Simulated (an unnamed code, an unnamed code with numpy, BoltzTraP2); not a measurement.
# LuInN2 (invented, alpha-NaFeO2 type): hole mobility, acoustic against temperature, fitted and tested on a withheld row

System: LuInN2 (invented, alpha-NaFeO2 type), 1 In, 1 Lu and 2 N in the cell, space group R-3m. Cell as run: a = 5.706, b = 5.706, c = 5.706 Å, angles 34.5, 34.5, 34.5°, 4 atoms. From the study “LuInN2 (invented, alpha-NaFeO2 type): polar coupling, polarons and model mobilities”.

Method: DFT PBE, scalar-relativistic, plane waves, PAW (unnamed code). Settings shared by all rows: cutoff 420 eV. The relaxation-time mobilities include in-scattering, computed again from the inputs after a first pass without it. The continuum model cannot tell whether a carrier traps itself on a few atoms, as holes do in many halides and oxides. Two models stand side by side: the polaron model dresses the carrier and counts polar modes alone, while the relaxation-time model keeps the bare mass and adds acoustic and impurity scattering, so their mobilities need not agree. Hellwarth's formula also reads low where kT is well under the phonon energy, by about 3kT/2ħω. These are closed-form models on parabolic, isotropic bands, good for trends.

Models at n = N_ionised = 1e16 cm^-3; no intervalley or optical deformation scattering.

Computed values, one withheld:

```tsv
temperature (K)	hole mobility, acoustic (cm²/Vs)
100	5870
150	3200
200	2080
300	?
400	734
500	525
700	317
```

**Question.** Fit the rows given and predict the hole mobility, acoustic at temperature = 300 K.

**Law.** Phonon-limited mobilities often follow a power of the temperature over a limited range, a straight line of ln μ against ln T. Only rows from 200 K up are used. In symbols, ln μ = c0 + c1 ln T, with hole mobility, acoustic in cm²/Vs.

**Fit.** Least squares on 4 rows: the means are 6.01388 for ln T and 6.56522 for ln μ; the sums about the means are Sxx = 0.841449 and Sxy = -1.26366. So c1 = Sxy/Sxx = -1.5018 and c0 = 6.56522 − c1 × 6.01388 = 15.597.

```tsv
temperature (K)	ln T	ln μ	computed	fit	computed − fit
200	5.2983	7.6401	2080	2079.8	0.2
400	5.9915	6.5985	734	734.3	-0.3
500	6.2146	6.2634	525	525.3	-0.3
700	6.5511	5.7589	317	316.9	0.1
```

The exponent is c1 = -1.5, so μ goes as T^-1.5 over this range. This recovers the T^(−3/2) law that the deformation-potential formula has built in.

**Prediction.** At temperature = 300 K, ln T = 5.7038, the fit gives ln μ = 7.0310, so the law predicts 1131.2 cm²/Vs. The computed value is 1130 cm²/Vs, 1.2 below the prediction (0.1 % of it). The row lies between fitted rows, so this is an interpolation.

Measured cost of this study's runs, whether or not they are used above (PBE, LuInN2, 4 atoms), all on 2 threads of Arm Neoverse V2, shared host:

| program | run | k-mesh | cutoff | dense mesh | runs | wall time |
| --- | --- | --- | --- | --- | --- | --- |
| unnamed code | SCF | 6×6×6 | 420 eV | – | 1 | 1.4 s |
| unnamed code | cell relaxation | 9×9×9 | 420 eV | – | 3 | 17 to 22 s each |
| unnamed code | SCF, dense-mesh levels and bands, from a saved state | 9×9×9 | 420 eV | 18×18×18 | 1 | 20 s |
| unnamed code | SCF and states at listed k-points, from a saved state | 9×9×9 | 420 eV | – | 3 | 4.5 to 8.1 s each |
| BoltzTraP2 | BoltzTraP2 interpolation and integration | – | – | 18×18×18 | 1 | 5.5 s |
| unnamed code | relaxation of atoms and states at listed k-points | 9×9×9 | 420 eV | – | 6 | 14 to 33 s each |
| unnamed code | SCF | 9×9×9 | 420 eV | – | 1 | 17 s |
| unnamed code | DFPT phonons | 9×9×9 | 420 eV | – | 1 | 5.7 min |

[Launcher and loader lines and one remark on files are left out of these logs.]

[Logs are printed without paths, hosts, clocks, repeated set-up lines and the standing remarks that a program may print on its own settings, such as how far it seeks lower states.]

[Hosts, paths, dates, database ids (printed as entryN), source tags and the programs' standing remarks are cut or masked in the printed files.]
